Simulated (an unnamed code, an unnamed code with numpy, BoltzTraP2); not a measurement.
# Band extrema and thermoelectric coefficients of NaBeBr3 (invented, started as perovskite), part 2 of 2

How do electrons and holes move in NaBeBr3 (invented, started as perovskite)? Find the band edges, their curvature and the transport coefficients against doping.

unnamed code; DFT PBE, scalar-relativistic, plane waves, PAW.

So far, gap on the ground-state mesh (eV): step 2 (a first look on a coarse mesh) 1.02; step 3 (relaxing the structure) 0.970; step 5 (tighter thresholds) 0.970; step 6 (band mesh and path) 0.970; step 7 (curvature at the band edges) 0.970.

**8. Boltzmann transport at constant relaxation time (continued)**

The density of states has structure finer than the step of the table below, so its rows give means over 0.1 eV, whole bins alone (the curve runs from -1.5 to 2.46 eV). Peaks (eV: height): -1.48: 5.42, -1.00: 8.76, -0.88: 8.16, -0.76: 8.04, -0.48: 4.56, -0.42: 4.25, -0.38: 3.92.

Density of states against energy, zero at the valence-band maximum; means over each step:

| energy (eV) | density of states (states/eV/cell) |
| --- | --- |
| -1.4 | 4.61 |
| -1.3 | 3.93 |
| -1.2 | 4.11 |
| -1.1 | 6.39 |
| -1.0 | 7.67 |
| -0.9 | 6.97 |
| -0.8 | 7.18 |
| -0.7 | 6.24 |
| -0.6 | 4.89 |
| -0.5 | 3.68 |
| -0.4 | 3.29 |
| -0.3 | 2.82 |
| -0.2 | 2.49 |
| -0.1 | 2.27 |
| 0.0 | 0.751 |
| 0.1 | 0 |
| 0.2 | 0 |
| 0.3 | 0 |
| 0.4 | 0 |
| 0.5 | 0 |
| 0.6 | 0 |
| 0.7 | 0 |
| 0.8 | 0 |
| 0.9 | 0 |
| 1.0 | 0.0211 |
| 1.1 | 0.0539 |
| 1.2 | 0.0865 |
| 1.3 | 0.115 |
| 1.4 | 0.143 |
| 1.5 | 0.169 |
| 1.6 | 0.199 |
| 1.7 | 0.223 |
| 1.8 | 0.251 |
| 1.9 | 0.271 |
| 2.0 | 0.298 |
| 2.1 | 0.336 |
| 2.2 | 0.363 |
| 2.3 | 0.408 |
| 2.4 | 0.447 |

The hot, lightly doped rows show conduction by both carriers. Its onset is set by the gap, which a semilocal level does not get right.

Settings: bands on 10×10×10 points, 416 star functions (5 a point), sums on 70×70×70; no shift of the gap.

The thermal density-of-states mass of electrons, 0.29 mₑ, agrees with 0.29 mₑ from the curvature and the valley count.

**9. The same bands in BoltzTraP2**

BoltzTraP2 reads the same dense bands, as an independent check.

This step: DFT PBE, scalar-relativistic, plane waves, PAW; rigid bands, constant relaxation time (BoltzTraP2 26.3.1).

On the command line:

```console
$ btp2 -vv -n 4 interpolate -m 5 -e -0.1 -E 0.1 boltztrap.boltztrap
$ btp2 -vv -n 4 integrate interpolation.bt2 300:1000:300
```

It took 3.4 s on 4 threads of Arm Neoverse V2, shared host; peak memory 0.43 GiB.

Resolved: 1.6 or more steps of the interpolation mesh to the thermal or Fermi wavevector, and some 400 points in the thermal shell; interpolated between the rows of .condtens and .halltens to the stated doping; x, y and z agree. Transport, by row:

| T (K) | doping (cm^-3, + holes) | mu - E_VBM (eV) | S x (uV/K) | sigma/tau x (1/(Ω m s)) | kappa_e/tau x (W/(m K s)) | R_H xyz, B along z (cm³/C) | resolved by the mesh |
| --- | --- | --- | --- | --- | --- | --- | --- |
| 300 | -1.00e21 | 1.83 | -8.1 | 5.35e19 | 4.12e14 | -0.00648 | no |
| 300 | -3.00e20 | 1.413 | -19.7 | 1.73e19 | 1.55e14 | -0.0231 | no |
| 300 | -1.00e20 | 1.204 | -41.5 | 7.97e18 | 5.03e13 | -0.0585 | no |
| 300 | -3.00e19 | 1.079 | -89.2 | 2.64e18 | 1.53e13 | -0.2 | no |
| 300 | -1.00e19 | 1.013 | -153.2 | 8.34e17 | 5.76e12 | -0.67 | no |
| 300 | -1.00e18 | 0.9331 | -329 | 8.87e16 | 5.04e11 | -6.51 | no |
| 300 | 1.00e18 | 0.1451 | 686 | 2.55e16 | 1.11e11 | 5 | yes |
| 300 | 1.00e19 | 0.0853 | 487.7 | 2.55e17 | 1.12e12 | 0.499 | yes |
| 300 | 3.00e19 | 0.0562 | 393.2 | 7.65e17 | 3.37e12 | 0.166 | yes |
| 300 | 1.00e20 | 0.0228 | 289.9 | 2.55e18 | 1.14e13 | 0.0497 | yes |
| 300 | 3.00e20 | -0.0124 | 196.4 | 7.56e18 | 3.54e13 | 0.0165 | yes |
| 300 | 1.00e21 | -0.0678 | 100.5 | 2.35e19 | 1.31e14 | 0.00498 | no |
| 600 | -1.00e21 | 1.828 | -24.5 | 5.53e19 | 8.28e14 | -0.00609 | yes |
| 600 | -3.00e20 | 1.407 | -52.8 | 1.89e19 | 2.77e14 | -0.0208 | yes |
| 600 | -1.00e20 | 1.193 | -86.2 | 7.39e18 | 9.55e13 | -0.0619 | no |
| 600 | -3.00e19 | 1.056 | -158 | 2.42e18 | 2.90e13 | -0.209 | no |
| 600 | -1.00e19 | 0.973 | -238.9 | 8.23e17 | 9.64e12 | -0.637 | yes |
| 600 | -1.00e18 | 0.8408 | -429.2 | 8.34e16 | 9.62e11 | -6.42 | yes |
| 600 | 1.00e18 | 0.3395 | 750.9 | 2.33e16 | 2.17e11 | 4.91 | yes |
| 600 | 1.00e19 | 0.2201 | 553.1 | 2.32e17 | 2.06e12 | 0.492 | yes |
| 600 | 3.00e19 | 0.1628 | 458.5 | 6.97e17 | 6.19e12 | 0.164 | yes |
| 600 | 1.00e20 | 0.0985 | 355 | 2.31e18 | 2.08e13 | 0.0491 | yes |
| 600 | 3.00e20 | 0.036 | 261.2 | 6.86e18 | 6.36e13 | 0.0163 | yes |
| 600 | 1.00e21 | -0.0472 | 161.8 | 2.20e19 | 2.25e14 | 0.00482 | yes |
| 900 | -1.00e21 | 1.823 | -39.2 | 5.56e19 | 1.18e15 | -0.00599 | yes |
| 900 | -3.00e20 | 1.396 | -76.3 | 1.89e19 | 3.93e14 | -0.0206 | yes |
| 900 | -1.00e20 | 1.173 | -124.9 | 7.12e18 | 1.36e14 | -0.0625 | no |
| 900 | -3.00e19 | 1.018 | -206.4 | 2.29e18 | 4.04e13 | -0.21 | yes |
| 900 | -1.00e19 | 0.913 | -292.7 | 7.82e17 | 1.38e13 | -0.632 | yes |
| 900 | -1.00e18 | 0.7319 | -445.1 | 8.86e16 | 5.45e12 | -5.5 | yes |
| 900 | 1.00e18 | 0.5425 | 426.3 | 3.16e16 | 1.17e13 | -1.32 | yes |
| 900 | 1.00e19 | 0.3708 | 588 | 2.19e17 | 4.57e12 | 0.459 | yes |
| 900 | 3.00e19 | 0.2851 | 498.5 | 6.53e17 | 9.36e12 | 0.157 | yes |
| 900 | 1.00e20 | 0.1899 | 395.5 | 2.17e18 | 2.96e13 | 0.047 | yes |
| 900 | 3.00e20 | 0.0994 | 301.6 | 6.46e18 | 8.95e13 | 0.0156 | yes |
| 900 | 1.00e21 | -0.0131 | 200.7 | 2.10e19 | 3.09e14 | 0.00457 | yes |

Where its mesh resolves the carriers it lies within 3 µV/K of the own sums, in the mean over directions.

**10. What came out**

```
gap                                                      : 0.970 eV, indirect
valence-band maximum                                     : R
conduction-band minimum                                  : Γ
electron masses (mₑ)                                     : 0.289, 0.289, 0.289
hole masses along [100], from the top branch down (mₑ)   : 29.2, 0.536, 0.536
hole masses along [111], from the top branch down (mₑ)   : 1.37, 0.665, 0.665
Seebeck coefficient at 300 K, n-type 1e19 cm⁻³ (x, y, z) : -154, -154, -154 µV/K
Seebeck coefficient at 300 K, p-type 1e19 cm⁻³ (x, y, z) : 486, 486, 486 µV/K
```

**Reading.** NaBeBr3 (invented, started as perovskite) has an indirect gap of 0.97 eV at this level, from R to Γ, with conductivity masses of 0.29 mₑ (from the curvature) for electrons and 1.1 mₑ (thermal average) for holes. The conduction valley is nearly isotropic. The valence top is 3-fold degenerate, so holes have several branches whose masses depend on direction. Spin–orbit coupling, left out here, would split a branch off, which lowers the hole density of states and the p-type Seebeck coefficient. At 1e20 cm⁻³ and 300 K the power factor over τ is larger for holes, by a factor of 14; equal relaxation times are assumed, which favours heavy bands. At low doping and high temperature, carriers excited across this gap cut the Seebeck coefficient and raise the Lorenz number. BoltzTraP2 and the finer own interpolation differ by 1 µV/K in the median over 25 shared points, 2 at most. Between 1e17 and 1e18 cm⁻³ the Seebeck coefficient of holes falls by 198 µV/K, the (k/e) ln 10 = 198 µV/K a decade of a non-degenerate gas. At 300 K and 1e18 cm⁻³ the holes give a Lorenz number of 1.51e-8 V²/K², against 1.86e-8 for one parabolic band: bands that are flat along one direction or narrow against kT pull it down (1.49e-8 in two dimensions). Semilocal functionals usually give gaps that are too small, and light masses that are too light along with them. Spin–orbit coupling is left out, which can shift and split bands of the heavier elements. The structure was built on a prototype and is not known to exist; its stability against other structures was not tested. A zone-centre mode is imaginary: this structure is unstable and would distort.

[Launcher and loader lines and one remark on files are left out of these logs.]

[Logs are printed without paths, hosts, clocks, repeated set-up lines and the standing remarks that a program may print on its own settings, such as how far it seeks lower states.]

[Hosts, paths, dates, database ids (printed as entryN), source tags and the programs' standing remarks are cut or masked in the printed files.]
